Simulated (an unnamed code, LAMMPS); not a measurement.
# A ladder of settings on amorphous Hg33S25Se8 (66 atoms), part 3 of 3

One fixed geometry of amorphous Hg33S25Se8 (66 atoms) is solved on a ladder of settings. A setting counts as converged where the r.m.s. difference of forces stays under 1 % of the r.m.s. force.

unnamed code; Kohn-Sham DFT, PBE, PAW (set soft_2, large core), plane waves.

The cell: 33 Hg, 25 S and 8 Se. The quench rate of 100 K/ps is many orders above laboratory rates. The network of bonds at the start is that of the classical potential that made the cell. Only the Γ point is sampled, in a cell whose shortest periodic width is 12 Å. Spin–orbit coupling is left out.

So far. Step 8 (Cutoff 600 eV): Forces differ from the reference by 0.30 meV/Å r.m.s., 0.076 % of their size, well within a tolerance of 1 %; the energy by -1.0 meV/atom. Step 9 (Functional LDA (small core)): Forces differ from the reference by 86 meV/Å r.m.s., 22 % of their size; the pressure by -5.0 GPa.

**11. The reference in detail**

With the settings judged, the reference run is read for its physics.

Length of the force by element:

```csv
element,coordination,atoms,mean length of the force (eV/Å),spread,least,most
Hg,all,33,0.576,0.228,0.193,1.08
S,all,25,0.711,0.202,0.387,1.12
Se,all,8,0.660,0.230,0.231,1.03
```

Löwdin charges by element (they lack the spilled electrons, 0.095 e an atom on average):

```csv
element,coordination,atoms,mean charge (e),spread,least,most
Hg,all,33,0.935,0.124,0.526,1.12
S,all,25,-0.740,0.0977,-0.936,-0.539
Se,all,8,-0.757,0.0839,-0.862,-0.581
```

States in the cell by windows of 1 eV, zero at the Fermi level; the larger projections on atomic orbitals stand beside the total:

```csv
from (eV),to (eV),total,Hg d,S p,Hg s,Se p,S s
-15,-14,1.6,0.1,0.0,0.2,0.0,0.6
-14,-13,24.4,1.1,0.1,2.2,0.1,12.4
-13,-12,31.8,1.8,0.4,1.6,0.1,23.3
-12,-11,8.1,0.5,0.2,0.3,0.0,7.0
-11,-8,0.0,0.0,0.0,0.0,0.0,0.0
-8,-7,97.9,82.2,9.1,2.7,3.7,0.2
-7,-6,229.2,215.5,6.4,2.6,2.2,1.6
-6,-5,23.6,8.4,5.5,6.4,2.3,0.7
-5,-4,33.3,6.1,11.1,10.3,3.8,1.2
-4,-3,26.4,2.8,13.6,4.0,4.4,0.6
-3,-2,45.3,4.4,28.6,1.9,8.3,0.5
-2,-1,44.5,4.0,27.2,2.1,9.0,0.5
-1,0,29.0,1.4,18.0,3.1,4.6,0.4
0,1,24.9,0.6,11.3,7.6,2.8,0.3
1,2,24.3,0.3,7.5,9.8,2.9,0.3
2,3,19.2,0.1,4.6,6.6,1.6,0.2
3,4,19.0,0.1,1.4,1.4,0.4,0.0
4,5,33.3,0.1,1.2,0.8,0.4,0.0
```

The curve was stored every 0.100 eV, coarse against its broadening of 0.08 eV, so these counts are rough.

The levels nearest the highest filled one (over half full), pooled over k-points and spins:

```csv
level less the highest filled one (eV),occupation
-0.389,2
-0.337,2
-0.203,2
-0.0145,1.88
-0.0081,1.76
0,1.53
0.0164,0.834
0.120,0
0.159,0
0.214,0
0.38,0
0.41,0
```

Valence density in the ac plane at fractional y = 0.781, with atoms of Hg and S and Se within 0.2 Å of it. It is the smooth field of the valence electrons, not physical close to the nuclei.

Ten even steps from '0' (0.0 e/Å³) to '9' (3.8 e/Å³), each cell a mean:
```
0000000000000000000011100000001000
0000000000000000000367520000000000
0000000000000000001699841000000000
0000000001243100001488620011210000
0000000003899510000122100122121000
0000000003899510000000000122121000
0000000001354200000000000012211000
0000000011100000000000000000000000
0000011222100000000000000000000000
0000012212100013553100000000000000
0000012222100027997200000000000000
0000000111000015886201111100000000
0000000000000001332111111210000000
1000000000000000000001100110000001
6410000000000000000001111100000136
9830000000000000000000010000000269
8620000000000000000000000000000147
2100000001221000000000000000000012
0000000012112100000000000000000000
0001211012222100000000001000000000
0026873101111001121000122210000000
0149995100000001221000221121000000
0025763000000000010000122221000000
0001110000000000000000011110000000
```
Columns run along a (12.0 Å), rows up along c (12.0 Å). Atoms in or near the plane, at fractional coordinates: Hg at (0.34, 0.78), Hg at (0.62, 0.88), Hg at (0.13, 0.10), S at (0.23, 0.59), S at (0.31, 0.21), S at (0.72, 0.09), S at (0.82, 0.78), Se at (0.69, 0.44).

ELF in the ac plane at fractional y = 0.781, with atoms of Hg and S and Se within 0.2 Å of it. It is the smooth field of the valence electrons, not physical close to the nuclei.

Values, 13 rows by 16 columns, each cell a mean:
```
0.06 0.19 0.48 0.57 0.28 0.06 0.04 0.06 0.19 0.29 0.27 0.26 0.15 0.23 0.32 0.23
0.02 0.19 0.59 0.58 0.30 0.28 0.22 0.11 0.27 0.16 0.13 0.29 0.42 0.54 0.35 0.10
0.08 0.07 0.09 0.19 0.30 0.08 0.29 0.14 0.16 0.31 0.30 0.38 0.69 0.46 0.75 0.15
0.18 0.18 0.13 0.26 0.30 0.23 0.30 0.13 0.09 0.08 0.07 0.27 0.67 0.70 0.59 0.12
0.22 0.22 0.49 0.68 0.71 0.35 0.14 0.22 0.23 0.12 0.04 0.13 0.23 0.27 0.12 0.10
0.09 0.15 0.67 0.58 0.74 0.44 0.24 0.22 0.21 0.29 0.26 0.33 0.24 0.17 0.05 0.05
0.10 0.06 0.26 0.59 0.57 0.17 0.23 0.29 0.26 0.40 0.63 0.60 0.65 0.14 0.04 0.09
0.33 0.21 0.05 0.05 0.03 0.04 0.09 0.18 0.21 0.55 0.55 0.36 0.73 0.14 0.18 0.32
0.14 0.33 0.09 0.07 0.24 0.32 0.15 0.04 0.04 0.24 0.53 0.58 0.32 0.08 0.31 0.21
0.32 0.23 0.10 0.38 0.73 0.73 0.54 0.10 0.05 0.08 0.16 0.14 0.06 0.04 0.24 0.35
0.21 0.30 0.29 0.45 0.70 0.58 0.60 0.24 0.27 0.14 0.32 0.56 0.48 0.14 0.04 0.14
0.29 0.21 0.10 0.29 0.42 0.54 0.30 0.33 0.36 0.24 0.72 0.41 0.73 0.43 0.08 0.09
0.21 0.31 0.27 0.25 0.08 0.04 0.11 0.25 0.24 0.18 0.60 0.72 0.70 0.30 0.27 0.18
```
Columns run along a (12.0 Å), rows up along c (12.0 Å). Atoms in or near the plane, at fractional coordinates: Hg at (0.34, 0.78), Hg at (0.62, 0.88), Hg at (0.13, 0.10), S at (0.23, 0.59), S at (0.31, 0.21), S at (0.72, 0.09), S at (0.82, 0.78), Se at (0.69, 0.44).

Mean Löwdin charges: Hg +0.94, S -0.74, Se -0.76 e (they miss 1.1 % of the electrons, so they add up to more than the cell's charge). Within 0.4 eV of the Fermi level the largest share is S p (62 % of the projected weight).

**12. Distances and neighbours**

These statistics describe the geometry on which the runs were made.

Density 7.67 g/cm³, 26.41 Å³ an atom.

g(r), total and by pair (bins of 0.2 Å):

```csv
r (Å),total,Hg-Hg,Hg-S,Hg-Se,S-S,S-Se,Se-Se
2.50,1.70,0.00,4.49,0.00,0.00,0.00,0.00
2.70,3.00,0.00,5.00,8.31,0.00,0.95,0.00
2.90,0.99,0.00,0.90,3.18,1.79,0.00,0.00
3.10,0.50,0.26,0.35,0.55,1.66,0.00,0.00
3.30,0.56,0.81,0.24,0.25,1.04,0.31,3.92
3.50,0.60,1.88,0.07,0.22,0.54,0.00,0.00
3.70,0.65,1.48,0.30,0.00,0.66,0.51,1.60
3.90,1.21,1.83,0.77,1.02,1.14,1.59,1.41
4.10,1.46,1.67,1.20,0.95,1.84,2.26,0.00
4.30,1.62,2.20,0.90,0.42,2.20,3.38,3.53
4.50,1.23,1.27,1.08,1.19,1.08,2.04,1.03
4.70,1.06,0.81,0.99,1.07,1.71,1.08,0.95
4.90,0.89,0.80,1.05,0.97,0.46,1.01,0.93
5.10,0.80,0.79,0.90,0.80,0.51,0.94,0.00
5.30,0.71,0.50,0.99,0.74,0.39,0.49,1.56
5.50,0.99,0.93,0.94,1.22,1.25,0.81,0.00
5.70,0.82,0.94,0.93,0.57,0.61,0.74,0.69
5.90,0.94,0.63,1.13,1.29,0.90,0.71,0.60
```

Bonds by pair of elements; cutoffs follow the first minimum of g(r), held within bounds set by covalent radii, and pairs that aren't listed don't count as bonded:

```csv
pair A-B,cutoff (Å),bonds,mean length (Å),spread (Å),shortest (Å),B about A,A about B
Hg-S,3.12,89,2.67,0.121,2.51,2.70,3.56
Hg-Se,3.12,34,2.76,0.11,2.61,1.03,4.25
```

The cutoff for Hg-Se falls short of the minimum of g(r), so counts run low and odd coordinations can be artefacts.

How many atoms have how many bonded neighbours:

```csv
element,mean,2,3,4,5
Hg,3.73,0,10,22,1
S,3.56,1,14,5,5
Se,4.25,0,2,2,4
```

Bond angles, per cent of each kind in bins of 5°:

```csv
angle (°),Hg-S-Hg,S-Hg-S,S-Hg-Se,Hg-Se-Hg,Se-Hg-Se
65–70,0.0,3.6,0.0,1.7,10.0
70–75,3.2,1.2,1.3,0.0,0.0
75–80,11.4,0.0,0.0,12.1,10.0
80–85,7.3,3.6,1.3,6.9,10.0
85–90,4.9,7.1,3.9,8.6,0.0
90–95,8.1,8.3,11.5,5.2,0.0
95–100,12.2,5.9,7.7,5.2,10.0
100–105,6.5,13.1,12.8,10.3,10.0
105–110,7.3,16.7,12.8,10.3,20.0
110–115,9.8,7.1,10.3,12.1,10.0
115–120,6.5,10.7,12.8,3.5,0.0
120–125,4.1,9.5,6.4,8.6,0.0
125–130,1.6,5.9,3.9,0.0,10.0
130–135,4.9,3.6,5.1,3.5,0.0
135–140,1.6,0.0,5.1,5.2,10.0
140–145,1.6,0.0,1.3,1.7,0.0
145–150,0.0,0.0,1.3,1.7,0.0
150–155,2.4,1.2,1.3,0.0,0.0
155–160,0.8,2.4,1.3,1.7,0.0
160–165,3.2,0.0,0.0,1.7,0.0
165–170,1.6,0.0,0.0,0.0,0.0
170–175,0.8,0.0,0.0,0.0,0.0
```

Bond angles (no mean is given where the spread exceeds 20°):

```csv
angle,count,mean (°),spread (°)
Hg-S-Hg,123,-,-
S-Hg-S,84,108,17.8
S-Hg-Se,78,111,16.7
Hg-Se-Hg,58,-,-
Se-Hg-Se,10,-,-
```

Bond length by coordination (bonds to H left out):

```csv
element,coordination,atoms,mean bond length (Å)
Hg,3,10,2.67
Hg,4,22,2.69
Hg,5,1,2.81
S,2,1,2.59
S,3,14,2.66
S,4,5,2.65
S,5,5,2.7
Se,3,2,2.69
Se,4,2,2.74
Se,5,4,2.78
```

Rings of the network by King's shortest-path rule, up to 12 atoms, one path for each pair of neighbours; H, halogens, alkali and alkaline-earth atoms are left out, and the last column divides by all other atoms, bonded or not:

```csv
ring size (atoms),rings,per network atom
4,13,0.197
6,60,0.909
8,49,0.742
10,6,0.091
```

For some of the pairs, g(r) has its first main peak near 2.6 Å (Hg-S), 2.7 Å (Hg-Se) and 3.0 Å (S-S). Rings of 6 atoms are the most common (47 % of those counted); sizes run from 4 to 10.

A closer look about S47, picked at random: 10 atoms, nearest first, numbered in the order of the input, with positions taken from that point.

```csv
atom,x,y,z,distance (Å),bonds,Löwdin charge (e),Fx,Fy,Fz (eV/Å)
S47,0.00,0.00,0.00,0.00,3,-0.77,-0.14,-0.14,-0.35
Hg25,-2.23,0.99,0.57,2.51,4,1.09,-0.08,-0.03,0.17
Hg16,0.81,1.02,-2.17,2.53,3,0.93,0.13,-0.33,0.08
Hg9,-0.21,-2.52,-0.01,2.53,4,1.12,-0.43,-0.21,-0.10
S49,2.12,1.01,1.71,2.90,3,-0.65,0.48,0.53,-0.08
Hg15,0.20,2.28,3.17,3.91,4,1.02,0.09,-0.69,0.16
S55,-1.55,3.32,1.55,3.98,4,-0.78,0.25,-0.27,-0.68
S36,1.08,-3.29,-2.04,4.02,3,-0.82,0.04,0.04,-0.42
Hg6,3.75,-1.06,1.15,4.07,4,0.98,0.05,0.22,0.07
S42,1.91,3.26,-1.54,4.08,5,-0.94,-0.32,-0.21,0.07
```

The column of bonds counts only the pairs Hg-S within 3.12 Å, Hg-Se within 3.12 Å; other neighbours, such as metal atoms beside each other in a compound, aren't counted, and periodic images can show an atom twice.

**13. Outcome**

| Quantity | Value |
| --- | --- |
| free energy per atom | -6158.4248 eV/atom |
| pressure | 1.129 GPa |
| r.m.s. force component | 0.3907 eV/Å |
| wall time of the 7 DFT runs | 25 min |

Tightening the reference moves its forces by 0.076 % with a cutoff of 600 eV, within the tolerance. No finished run tests a denser k-mesh on its own, so convergence there is open, and in a cell without a clear gap sampling can be the largest error. Of the other numerical variants, support functions medium (0.26 %) stays within 1 % of the reference. Among the changes of functional, dispersion, potentials or spin set against this reference that can be judged, functional revPBE moves the forces most, by 19 meV/Å r.m.s. (4.8 %). Left aside here: r2SCAN+rVV10 (small core, 500 eV) (92 meV/Å) and functional LDA (small core) (86 meV/Å). At 66 atoms the run with support functions medium takes roughly 3.9 times the time of plane waves (whose run also made extra analyses, so the like-for-like ratio is larger), in 16 SCF cycles against 18. Differences between support functions and plane waves include what basis error the plane-wave run still has.

4 levels are partly filled, by over 2 % (at Γ alone): no clear gap opens at this level. Levels of broken or missing bonds inside a gap of the host would look the same.

Caveats: The geometry was minimised with a classical potential after classical dynamics and isn't relaxed at this level: its force components are 0.39 eV/Å r.m.s.

Wall times in the study that this comes from, which may hold more runs than are used here (Hg33Se8S25, 66 atoms), on shared hosts:

| program | run | level | k-mesh | cutoff | hardware | wall time |
| --- | --- | --- | --- | --- | --- | --- |
| unnamed code | SCF and DOS | PBE | 1×1×1 | 420 eV | 4 threads of Arm Neoverse N1 | 90 s |
| unnamed code | SCF and DOS | r2SCAN+rVV10 | 1×1×1 | 500 eV | 4 threads of Arm Neoverse N1 | 8.6 min |
| unnamed code | SCF and DOS | PBE | 1×1×1 | 690 eV | 4 threads of Arm Neoverse N1 | 4 min |
| unnamed code | SCF and DOS | revPBE | 1×1×1 | 420 eV | 4 threads of Arm Neoverse N1 | 89 s |
| unnamed code | SCF and DOS | PBE, medium-accuracy support functions | 1×1×1 | 420 eV | 4 threads of Arm Neoverse N1 | 5.9 min |
| unnamed code | SCF and DOS | PBE | 1×1×1 | 600 eV | 4 threads of Arm Neoverse N1 | 2 min |
| unnamed code | SCF and DOS | LDA | 1×1×1 | 420 eV | 4 threads of Arm Neoverse N1 | 1.7 min |

[Logs are printed without paths, hosts, clocks, repeated set-up lines and the standing remarks that a program may print on its own settings, such as how far it seeks lower states.]

[Hosts, paths, dates, database ids (printed as entryN), source tags and the programs' standing remarks are cut or masked in the printed files.]
